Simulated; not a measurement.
# Ga2Se2 under silicene, AA': dipole of the cell against applied field, fitted and tested on a withheld row

System: Ga2Se2 under silicene, AA', 2 Se, 2 Ga and 2 Si in the cell. Cell as run: a = 3.802, b = 3.802, c = 26.307 Å, angles 90.0, 90.0, 120.0°, 6 atoms. From the study “Stack of Ga2Se2 under silicene, upper layer turned by 180° in a perpendicular field”.

Method: plane-wave DFT, PBE-D3(BJ), built-in PAW; response to a field along the normal, atoms held. Semilocal functionals give gaps that are too small, and excitons are not included. The field series itself is without spin-orbit coupling.

The table, with one value held back:

```tsv
applied field (V/Å)	dipole of the cell (e·Å)
-0.2	-0.1387
-0.1	-0.0684
0	0.0018
0.1	0.0721
0.2	?
0.35	0.2480
```

Q: What dipole of the cell should the row at applied field = 0.2 V/Å hold? Fit a suitable law to the other rows.

**Law.** In a weak field the induced dipole is proportional to the field, so the points should lie on a straight line whose intercept is the permanent dipole. In symbols, p = c0 + c1 F, with dipole of the cell in e·Å.

**Fit.** Least squares on 5 rows: the means are 0.03 for F and 0.02296 for the value; the sums about the means are Sxx = 0.178 and Sxy = 0.125146. So c1 = Sxy/Sxx = 0.703067 and c0 = 0.02296 − c1 × 0.03 = 0.001868.

```tsv
applied field (V/Å)	computed	fit	computed − fit
-0.2	-0.1387	-0.13875	0.00005
-0.1	-0.0684	-0.06844	0.00004
0	0.0018	0.00187	-0.00007
0.1	0.0721	0.07217	-0.00007
0.35	0.2480	0.24794	0.00006
```

The slope, 0.703 e Å²/V, is the response of the cell; times 14.40 eV Å it is a polarisability volume α of 10.1 Å³. Over the cell's area of 12.52 Å², 4πα/A = 10.2 Å, which in a slab model is d (1 − 1/ε).

**Prediction.** At applied field = 0.2 V/Å the law predicts 0.14248 e·Å. The computed value is 0.1424 e·Å, 0.00008 below the prediction (0.1 % of it). The row lies between fitted rows, so this is an interpolation. The miss is 1.4 times the rms residual of the fit, 0.00006.

Wall times in the study that this comes from, which may hold more runs than are used here (PBE-D3(BJ), GaSiSe, 6 atoms, k-mesh 12×12×1, cutoff 420 eV), all on 4 threads of Arm Neoverse V2, shared host:

| run | runs | wall time |
| --- | --- | --- |
| SCF, bands and DOS | 2 | 27 to 29 s each |
| SCF and bands | 4 | 14 s each |

[Logs are printed without paths, hosts, clocks, repeated set-up lines and the standing remarks that a program may print on its own settings, such as how far it seeks lower states.]

[Hosts, paths, dates, database ids (printed as entryN), source tags and the programs' standing remarks are cut or masked in the printed files.]

[Maps of the electrostatic potential energy from the program leave out the sawtooth potential of an applied field or a dipole correction, so their vacuum need not be flat; planar profiles and work functions include it.]
